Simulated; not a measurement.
# LiHgBr3 (built on the sites of a database entry of CsHgF3): phonons up a ladder of methods, part 2 of 2

Aim: how much do the phonons of LiHgBr3 (built on the sites of a database entry of CsHgF3) hang on the functional and the potentials, and what does each cost?

DFT PBEsol, scalar-relativistic, plane waves, PAW (the session's first sound run).

So far, final volume (Å³): step 2 (coarse relaxation, PBEsol, PAW) 162; step 6 (relaxation at the next level, cutoff 420 eV, level LDA, PAW) 156; step 8 (relaxation at the next level, cutoff 420 eV, level PBE, PAW) 173.

The structure was built from a prototype and need not be the compound's stable phase.

## (9) Phonons at this level, cutoff 420 eV, level PBE, PAW

Level of this step: DFT PBE, scalar-relativistic, plane waves, PAW.

Phonons at this level's own cell.

The input, input.yaml:

```yaml
crystal:
  lattice:
    - [5.5740758675, 0.0, 0.0]
    - [0.0, 5.5740758675, 0.0]
    - [0.0, 0.0, 5.5740758675]
  atoms:
    - { symbol: Li, position: [0.0, 0.0, 0.0] }
    - { symbol: Hg, position: [0.5, 0.5, 0.5] }
    - { symbol: Br, position: [0.0, 0.5, 0.5] }
    - { symbol: Br, position: [0.5, 0.0, 0.5] }
    - { symbol: Br, position: [0.5, 0.5, 0.0] }
kpoints:
  mp_grid: { grid: [8, 8, 8] }
hamiltonian:
  xc: pbe
scf:
  occupations: { method: methfessel_paxton, width: 0.2 }
output:
  eigenvalues: true
phonons:
  method: dfpt
```

On the command line:

```console
$ dft run input.yaml --threads 8 --pin off --max-ram 14336MiB --backend cpu --events-out ev --progress --plain --runs-dir out
```

Numbers of over 12 decimals in the logs are rounded to 6 here.

Log:

```text
[...]
Crystal: 5 atoms, lattice volume = 173.188 Å³
Basis set: ecut = 420 eV, 3407 PW (Γ), exchange–correlation on 80×80×80 points (8 copies of the dense FFT grid, shifted against one another)
Bands: 27, of which v1, the nominal top of the filled ones, is band 22 counted from 1 (21 counted from 0)
Symmetry: 48 space group operations
k-points: 125 of 512 (irreducible under 8 space group operations)
[...]
k-point 1: bands = [... 18 lower, 1.1250, 1.1250, 1.2416, 1.2416, 1.9236, 5.0878, 8.4441, 8.8932, ... 1 higher]
  k-point 2: bands = [... 18 lower, 1.0935, 1.0935, 1.2258, 1.2258, 2.9749, 5.4550, 7.8312, 8.6162, ... 1 higher]
  k-point 124: bands = [... 18 lower, 1.7468, 1.7468, 2.4197, 2.4197, 5.6624, 7.3136, 7.3136, 7.3136, ... 1 higher]
[...]
ASR residual: 7.514e-5 → 0.000e0 eV/Å²; symmetrization residual: 2.116e-6 eV/Å²
  ASR residual per site (eV/Å²): 7.51e-5 1.38e-5 3.57e-5 3.57e-5 3.57e-5
[...]
[key lines of the parts left out:]
SCF converged after 10 iterations
Free energy (F): -22370.533762 eV
Fermi energy:    2.340200 eV
```

Elapsed: 61 s, on 8 threads of Arm Neoverse N1, shared host; peak memory 2 GiB; 7.5 min of CPU time.

Patterns of degenerate modes are one choice out of their space. Modes at Γ, with each element's share of the kinetic energy (negative means imaginary):

```csv
mode,frequency (cm⁻¹),symmetry,Li %,Hg %,Br %
1,-168.1,T1u,94,0,5
2,-168.1,T1u,94,0,5
3,-168.1,T1u,94,0,5
4,-32.6,T2u,0,0,100
5,-32.6,T2u,0,0,100
6,-32.6,T2u,0,0,100
7,0.0,acoustic,2,45,54
8,0.0,acoustic,2,45,54
9,0.0,acoustic,2,45,54
10,36.2,T1u,4,41,55
11,36.2,T1u,4,41,55
12,36.2,T1u,4,41,55
13,150.0,T1u,0,14,86
14,150.0,T1u,0,14,86
15,150.0,T1u,0,14,86
```

Displacements in mode 1 (-168.1 cm⁻¹), the largest set to 1:
```
Li1  0.00  0.19  1.00
Hg2  0.00  0.00  0.01
Br3  0.00 -0.01 -0.05
Br4  0.00  0.00 -0.05
Br5  0.00 -0.01  0.00
```

Displacements in mode 4 (-32.6 cm⁻¹), the largest set to 1:
```
Li1  0.00  0.00  0.00
Hg2  0.00  0.00  0.00
Br3  0.00 -0.29 -1.00
Br4 -0.24  0.00  1.00
Br5  0.24  0.29  0.00
```

The highest optical mode at the zone centre (no LO-TO term) is 150.0 cm⁻¹, -18.9 cm⁻¹ against the base run, at a volume +6.5 % from the base. Acoustic zeros apart, the lowest mode solved is imaginary, 168.1i cm⁻¹, so the energy falls along it.

## (10) Relaxation at the next level, cutoff 500 eV, level r2SCAN, PAW

The meta-GGA r2SCAN uses the kinetic energy density and often gives cells nearer experiment than a GGA. The cell is relaxed at this level first, starting from the base cell; the level goes from PBEsol, PAW to r2SCAN, PAW, with a cutoff of 500 eV.

This step: DFT r2SCAN, scalar-relativistic, plane waves, PAW.

input.yaml, as its differences from that of step 9:

```diff
@@ -2,5 +2,5 @@
   lattice:
-    - [5.5740758675, 0.0, 0.0]
-    - [0.0, 5.5740758675, 0.0]
-    - [0.0, 0.0, 5.5740758675]
+    - [5.4589240299, 0.0, 0.0]
+    - [0.0, 5.4589240299, 0.0]
+    - [0.0, 0.0, 5.4589240299]
   atoms:
@@ -14,3 +14,3 @@
 hamiltonian:
-  xc: pbe
+  xc: r2scan
 scf:
@@ -18,4 +18,9 @@
 output:
+  forces: true
+  stress: true
   eigenvalues: true
-phonons:
-  method: dfpt
+relax:
+  adjacent_minimum: "off"
+  f_tol: 0.001
+  max_steps: 60
+  cell: { stress_tol: 0.01 }
```

Log:

```text
[...]
Crystal: 5 atoms, lattice volume = 162.675 Å³
Basis set: ecut = 500 eV, 4139 PW (Γ), exchange–correlation on 160×160×160 points (64 copies of the dense FFT grid, shifted against one another)
Bands: 27, of which v1, the nominal top of the filled ones, is band 22 counted from 1 (21 counted from 0)
Symmetry: 48 space group operations
[...]
k-points: 35 of 512
[...]
--- Relaxed structure (3 steps of the walk, 3 accepted, 1 SCFs on fresh bases) ---
[...]
cell:  # Å, volume = 168.6910 Å³
    - [5.525403, 0, 0]
    - [0, 5.525403, 0.0]
    - [0, 0.0, 5.525403]
  atoms:
    - { symbol: Li, position: [0, 0, 0] }
    - { symbol: Hg, position: [0.5, 0.5, 0.5] }
    - { symbol: Br, position: [0, 0.5, 0.5] }
    - { symbol: Br, position: [0.5, 0, 0.5] }
    - { symbol: Br, position: [0.5, 0.5, 0] }
[key lines of the parts left out:]
SCF converged after 9 iterations
Free energy (F): -22415.044166 eV
Fermi energy:    2.373650 eV
P = ⅓ Tr σ = 0.0056 GPa (0.056 kbar)
```

Run time: 21 s. Hardware: 8 threads; peak memory 1.1 GiB.

Step by step:

```csv
step,energy less that of the first step (eV),largest force component (eV/Å),pressure (GPa),volume (Å³)
1,0.0000,0.0000,1.12,162.68
2,-0.0193,0.0000,0.04,168.48
3,-0.0193,0.0000,0.00,168.69
4*,-0.0203,0.0000,0.01,168.69
```

Relaxation steps marked * repeat the geometry before them on a plane-wave basis chosen anew for their cell, so energy and pressure can jump there.

The run keeps the 48 symmetry operations that it works with, so distortions that break them were not tested.

```csv
"conventional cell, symmetrised",before,after,change
a (Å),5.459,5.525,+1.2 %
b (Å),5.459,5.525,+1.2 %
c (Å),5.459,5.525,+1.2 %
volume (Å³/atom),32.54,33.74,+3.7 %
```

Final coordinates:

```xyz
5
Lattice="5.5254 0.0000 0.0000 0.0000 5.5254 0.0000 0.0000 0.0000 5.5254" Properties=species:S:1:pos:R:3 pbc="T T T"
Li    0.0000    0.0000    0.0000
Hg    2.7627    2.7627    2.7627
Br    0.0000    2.7627    2.7627
Br    2.7627    0.0000    2.7627
Br    2.7627    2.7627    0.0000
```

The volume is 33.74 Å³/atom, +3.7 % against the base level.

The cell grew by 3.7 % in volume.

## (11) Phonons at this level, cutoff 500 eV, level r2SCAN, PAW

Phonons at this level's own cell.

input.yaml, the sections that differ from step 10:

```yaml
crystal:
  lattice:
    - [5.525403318, 0.0, 0.0]
    - [0.0, 5.525403318, 0.0]
    - [0.0, 0.0, 5.525403318]
  atoms:
    - { symbol: Li, position: [0.0, 0.0, 0.0] }
    - { symbol: Hg, position: [0.5, 0.5, 0.5] }
    - { symbol: Br, position: [0.0, 0.5, 0.5] }
    - { symbol: Br, position: [0.5, 0.0, 0.5] }
    - { symbol: Br, position: [0.5, 0.5, 0.0] }
output:
  eigenvalues: true
phonons:
  method: dfpt
# kpoints, hamiltonian, scf: as in step 10
# relax: removed
```

Log:

```text
[...]
Crystal: 5 atoms, lattice volume = 168.691 Å³
Basis set: ecut = 500 eV, 4337 PW (Γ), exchange–correlation on 450×450×450 points (1000 copies of the dense FFT grid, shifted against one another)
Bands: 27, of which v1, the nominal top of the filled ones, is band 22 counted from 1 (21 counted from 0)
Symmetry: 48 space group operations
k-points: 170 of 512 (irreducible under 2 space group operations, time reversal used)
[...]
k-point 1: bands = [... 18 lower, 0.9290, 0.9290, 1.0649, 1.0649, 2.1035, 5.6158, 9.0482, 9.5989, ... 1 higher]
  k-point 2: bands = [... 18 lower, 0.8985, 0.8985, 1.0456, 1.0456, 3.2129, 6.0089, 8.4596, 9.3861, ... 1 higher]
  k-point 169: bands = [... 18 lower, 1.5978, 1.5978, 2.3895, 2.3895, 6.2228, 7.8742, 7.8742, 7.8742, ... 1 higher]
[...]
ASR residual: 3.671e-5 → 0.000e0 eV/Å²; symmetrization residual: 1.461e-6 eV/Å²
  ASR residual per site (eV/Å²): 6.36e-7 2.76e-5 3.67e-5 3.67e-5 3.67e-5
[...]
[key lines of the parts left out:]
SCF converged after 10 iterations
Free energy (F): -22415.044166 eV
Fermi energy:    2.373648 eV
```

The job ended after 11 min (8 threads; peak memory 11 GiB; 86 min of CPU time).

The highest optical mode at the zone centre (no LO-TO term) is 158.4 cm⁻¹, -10.5 cm⁻¹ against the base run, at a volume +3.7 % from the base. Acoustic zeros apart, the lowest mode solved is imaginary, 161.5i cm⁻¹, so the energy falls along it.

## (12) Relaxation at the next level, cutoff 1170 eV, level PBE, JTH PAW

PBE is the common GGA; it tends to give cells a little large. PAW datasets of another library (JTH) are used. The cell is relaxed at this level first, starting from the base cell; the level goes from PBEsol, PAW to PBE, JTH PAW, with a cutoff of 1170 eV. More than one thing changes, so a shift can't be laid on one alone.

This step: DFT PBE, scalar-relativistic, plane waves, JTH PAW.

input.yaml, as its differences from that of step 11:

```diff
@@ -2,5 +2,5 @@
   lattice:
-    - [5.525403318, 0.0, 0.0]
-    - [0.0, 5.525403318, 0.0]
-    - [0.0, 0.0, 5.525403318]
+    - [5.4589240299, 0.0, 0.0]
+    - [0.0, 5.4589240299, 0.0]
+    - [0.0, 0.0, 5.4589240299]
   atoms:
@@ -14,3 +14,4 @@
 hamiltonian:
-  xc: r2scan
+  xc: pbe
+  pseudopotentials: { kind: paw, source: jth }
 scf:
@@ -18,4 +19,9 @@
 output:
+  forces: true
+  stress: true
   eigenvalues: true
-phonons:
-  method: dfpt
+relax:
+  adjacent_minimum: "off"
+  f_tol: 0.001
+  max_steps: 60
+  cell: { stress_tol: 0.01 }
```

Log:

```text
[...]
--- Relaxed structure (4 steps of the walk, 4 accepted, 1 SCFs on fresh bases) ---
[...]
cell:  # Å, volume = 173.4043 Å³
    - [5.576392, 0, 0]
    - [0, 5.576392, 0]
    - [0, 0, 5.576392]
  atoms:
    - { symbol: Li, position: [0, 0, 0] }
    - { symbol: Hg, position: [0.5, 0.5, 0.5] }
    - { symbol: Br, position: [0, 0.5, 0.5] }
    - { symbol: Br, position: [0.5, 0, 0.5] }
    - { symbol: Br, position: [0.5, 0.5, 0] }
[key lines of the parts left out:]
SCF converged after 7 iterations
Free energy (F): -19501.328977 eV
Fermi energy:    1.908092 eV
P = ⅓ Tr σ = 0.0009 GPa (0.009 kbar)
```

Wall time 37 s (8 threads); peak memory 1.7 GiB; 4.8 min of CPU time.

The steps of the relaxation:

```csv
step,energy less that of the first step (eV),largest force component (eV/Å),pressure (GPa),volume (Å³)
1,0.0000,0.0000,1.83,162.68
2,-0.0565,0.0000,0.16,172.27
3,-0.0571,0.0000,0.02,173.26
4,-0.0571,0.0000,0.00,173.40
5*,-0.0574,0.0000,0.00,173.40
```

Relaxation steps marked * repeat the geometry before them on a plane-wave basis chosen anew for their cell, so energy and pressure can jump there.

Forces are held to the 48 operations that the run works with; a distortion that breaks them can't arise in this run.

```csv
"conventional cell, symmetrised",before,after,change
a (Å),5.459,5.576,+2.2 %
b (Å),5.459,5.576,+2.2 %
c (Å),5.459,5.576,+2.2 %
volume (Å³/atom),32.54,34.68,+6.6 %
```

The relaxed structure:

```cif
data_structure
_symmetry_space_group_name_H-M 'P 1'
_symmetry_Int_Tables_number 1
_cell_length_a 5.5764
_cell_length_b 5.5764
_cell_length_c 5.5764
_cell_angle_alpha 90.000
_cell_angle_beta 90.000
_cell_angle_gamma 90.000
_cell_volume 173.40
loop_
_atom_site_label
_atom_site_type_symbol
_atom_site_fract_x
_atom_site_fract_y
_atom_site_fract_z
_atom_site_occupancy
Li1 Li 0.00000 0.00000 0.00000 1
Hg2 Hg 0.50000 0.50000 0.50000 1
Br3 Br 0.00000 0.50000 0.50000 1
Br4 Br 0.50000 0.00000 0.50000 1
Br5 Br 0.50000 0.50000 0.00000 1
```

The volume is 34.68 Å³/atom, +6.6 % against the base level.

## (13) Phonons at this level, cutoff 1170 eV, level PBE, JTH PAW

Phonons at this level's own cell.

input.yaml, the sections that differ from step 12:

```yaml
crystal:
  lattice:
    - [5.5763922211, 0.0, 0.0]
    - [0.0, 5.5763922211, 0.0]
    - [0.0, 0.0, 5.5763922211]
  atoms:
    - { symbol: Li, position: [0.0, 0.0, 0.0] }
    - { symbol: Hg, position: [0.5, 0.5, 0.5] }
    - { symbol: Br, position: [0.0, 0.5, 0.5] }
    - { symbol: Br, position: [0.5, 0.0, 0.5] }
    - { symbol: Br, position: [0.5, 0.5, 0.0] }
output:
  eigenvalues: true
phonons:
  method: dfpt
# kpoints, hamiltonian, scf: as in step 12
# relax: removed
```

Log:

```text
[...]
Crystal: 5 atoms, lattice volume = 173.404 Å³
Basis set: ecut = 1170 eV, 15659 PW (Γ), exchange–correlation on 160×160×160 points (8 copies of the dense FFT grid, shifted against one another)
Bands: 23, of which v1, the nominal top of the filled ones, is band 18 counted from 1 (17 counted from 0)
Symmetry: 48 space group operations
k-points: 125 of 512 (irreducible under 8 space group operations)
[...]
k-point 1: bands = [... 14 lower, 0.7103, 0.7103, 0.8281, 0.8281, 1.4902, 4.6683, 8.0261, 8.4754, ... 1 higher]
  k-point 2: bands = [... 14 lower, 0.6778, 0.6778, 0.8121, 0.8121, 2.5372, 5.0353, 7.4124, 8.1985, ... 1 higher]
  k-point 124: bands = [... 14 lower, 1.3285, 1.3285, 1.9883, 1.9883, 5.2459, 6.8847, 6.8847, 6.8847, ... 1 higher]
[...]
ASR residual: 5.304e-5 → 0.000e0 eV/Å²; symmetrization residual: 1.403e-6 eV/Å²
  ASR residual per site (eV/Å²): 1.39e-7 5.30e-5 4.08e-5 4.08e-5 4.08e-5
[...]
[key lines of the parts left out:]
SCF converged after 11 iterations
Free energy (F): -19501.328977 eV
Fermi energy:    1.908092 eV
```

It took 4.1 min on 8 threads; peak memory 6.1 GiB; 31 min of CPU time.

Patterns of degenerate modes are one choice out of their space. Modes at Γ, with each element's share of the kinetic energy (negative means imaginary):

```csv
mode,frequency (cm⁻¹),symmetry,Li %,Hg %,Br %
1,-168.1,T1u,94,0,5
2,-168.1,T1u,94,0,5
3,-168.1,T1u,94,0,5
4,-33.0,T2u,0,0,100
5,-33.0,T2u,0,0,100
6,-33.0,T2u,0,0,100
7,0.0,acoustic,2,45,54
8,0.0,acoustic,2,45,54
9,0.0,acoustic,2,45,54
10,35.6,T1u,4,41,55
11,35.6,T1u,4,41,55
12,35.6,T1u,4,41,55
13,150.6,T1u,0,14,86
14,150.6,T1u,0,14,86
15,150.6,T1u,0,14,86
```

The highest optical mode at the zone centre (no LO-TO term) is 150.6 cm⁻¹, -18.3 cm⁻¹ against the base run, at a volume +6.6 % from the base. Acoustic zeros apart, the lowest mode solved is imaginary, 168.1i cm⁻¹, so the energy falls along it.

## (14) Comparing the runs

Times are for 8 threads of Arm Neoverse N1, shared host. Results by setting:

```csv
no.,level,highest optical mode at the zone centre (no LO-TO term) (cm⁻¹),volume per atom (Å³),lowest optical zone-centre mode (cm⁻¹),time,memory (GiB)
1,"PBEsol, PAW",168.9,32.54,-170.3,60 s,1.9
2,"LDA, PAW",182.2,31.28,-173.2,57 s,1.8
3,"PBE, PAW",150.0,34.64,-168.1,61 s,2.0
4,"r2SCAN, PAW",158.4,33.74,-161.5,11 min,11
5,"PBE, JTH PAW",150.6,34.68,-168.1,4.1 min,6.1
```

## (15) Results

```yaml
highest_optical_mode_at_the_zone_centre_no_lo_to_term_pbesol_paw: 169 cm⁻¹
highest_optical_mode_at_the_zone_centre_no_lo_to_term_lda_paw: 182 cm⁻¹
highest_optical_mode_at_the_zone_centre_no_lo_to_term_pbe_paw: 150 cm⁻¹
highest_optical_mode_at_the_zone_centre_no_lo_to_term_r2scan_paw: 158 cm⁻¹
highest_optical_mode_at_the_zone_centre_no_lo_to_term_pbe_jth_paw: 151 cm⁻¹
```

**Reading.** No cheaper rung comes within 2 % of the dearest one (r2SCAN, PAW, 158 cm⁻¹) in this frequency. Cost alone does not say which rung is right; that takes a measurement or a higher method. Across the rungs the highest optical mode at the zone centre (no LO-TO term) spans 150 cm⁻¹ (PBE, PAW) to 182 cm⁻¹ (LDA, PAW), a spread of 19.0 % of the base value, while the cell spans 31.28 (LDA, PAW) to 34.68 Å³/atom (PBE, JTH PAW). The structure has imaginary modes at every level. The phonon runs cost from 7 min (LDA, PAW) to 86 min (r2SCAN, PAW) of CPU time. The lowest optical mode at Γ spans -173 cm⁻¹ (LDA, PAW) to -161 cm⁻¹ (r2SCAN, PAW) (negative means imaginary). With no gap, or one that is small against the smearing, the frequencies hang on the k mesh and the smearing, most of all near Kohn anomalies. Spin-orbit coupling is left out, which can matter for the heavy elements here. The starting cell was built on a prototype and not taken from a measurement, so the phase need not exist. These are harmonic frequencies at zero temperature: anharmonic shifts, linewidths and thermal expansion are left out.

[Logs are printed without paths, hosts, clocks, repeated set-up lines and the standing remarks that a program may print on its own settings, such as how far it seeks lower states.]

[Hosts, paths, dates, database ids (printed as entryN), source tags and the programs' standing remarks are cut or masked in the printed files.]
